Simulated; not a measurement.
## WO2 monolayer (1T): optical mode 5 A2u to Bu against strain, fitted and tested on a withheld row

System: WO2 monolayer (1T), 1 W and 2 O in the cell.

Method: DFT LDA, scalar-relativistic, plane waves, PAW; PAW set soft_1. Settings shared by all rows: cutoff 420 eV. The width is clamped, so the contraction across the strain that a free sheet shows is left out. These are harmonic frequencies at zero temperature: anharmonic shifts, linewidths and thermal expansion are left out. Spin-orbit coupling is left out, which can matter for the heavy elements here. The starting cell was built on a prototype and not taken from a measurement. The PAW files were made for PBE; the program adapts parts of them to the functional of the run, but their partial waves stay those of PBE, an approximation that was not tested in this session. Only the zone centre was solved, so an instability at another wavevector cannot show here.

Optical modes are counted from below at rest and tracked from member to member by their patterns, and modes that stay within 0.3 cm⁻¹ of each other stand once; the cell is clamped and the atoms are relaxed; all runs use 18×18×1 k points and Methfessel-Paxton smearing of 0.2 eV.

Results; the value marked ? is withheld:

```tsv
strain (%)	optical mode 5 A2u to Bu (cm⁻¹)
-3	614.45
-2	603.42
-1	594.24
0	586.37
1	579.41
2	572.96
3	566.93
4	?
5	556.11
```

**Question.** What optical mode 5 A2u to Bu should the row at strain = 4 % hold? Fit a suitable law to the other rows.

**Law.** A mode that keeps its pattern shifts smoothly with strain, linearly at first; a cubic holds the slope and its change. In symbols, ω = c0 + c1 x + c2 x² + c3 x³, x in %, with optical mode 5 A2u to Bu in cm⁻¹.

**Fit.** Least squares on 8 rows gives c0 = 586.283, c1 = -7.5036, c2 = 0.49461 and c3 = -0.040573.

```tsv
strain (%)	computed	fit	computed − fit
-3	614.45	614.341	0.109
-2	603.42	603.593	-0.173
-1	594.24	594.322	-0.082
0	586.37	586.283	0.087
1	579.41	579.233	0.177
2	572.96	572.930	0.030
3	566.93	567.128	-0.198
5	556.11	556.059	0.051
```

At zero strain the mode shifts by -7.5 cm⁻¹, or -1.28 %, for each percent of strain.

**Prediction.** At strain = 4 % the law predicts 561.586 cm⁻¹. The computed value is 561.40 cm⁻¹, 0.186 below the prediction (under 0.1 % of it). The row lies between fitted rows, so this is an interpolation. The miss is 1.5 times the rms residual of the fit, 0.128.

Wall times in the study that this comes from, which may hold more runs than are used here (LDA, WO2, 3 atoms, cutoff 420 eV), all on 4 threads of AMD EPYC 9R45 (Zen 5), shared host:

| run | k-mesh | runs | wall time |
| --- | --- | --- | --- |
| cell relaxation | 9×9×1 | 1 | 2.3 s |
| cell relaxation | 18×18×1 | 2 | 2.7 to 3.5 s each |
| DFPT phonons | 18×18×1 | 9 | 20 to 27 s each |
| relaxation of atoms | 18×18×1 | 8 | 7.1 to 8.3 s each |

[Logs are printed without paths, hosts, clocks, repeated set-up lines and the standing remarks that a program may print on its own settings, such as how far it seeks lower states.]

[Hosts, paths, dates, database ids (printed as entryN), source tags and the programs' standing remarks are cut or masked in the printed files.]
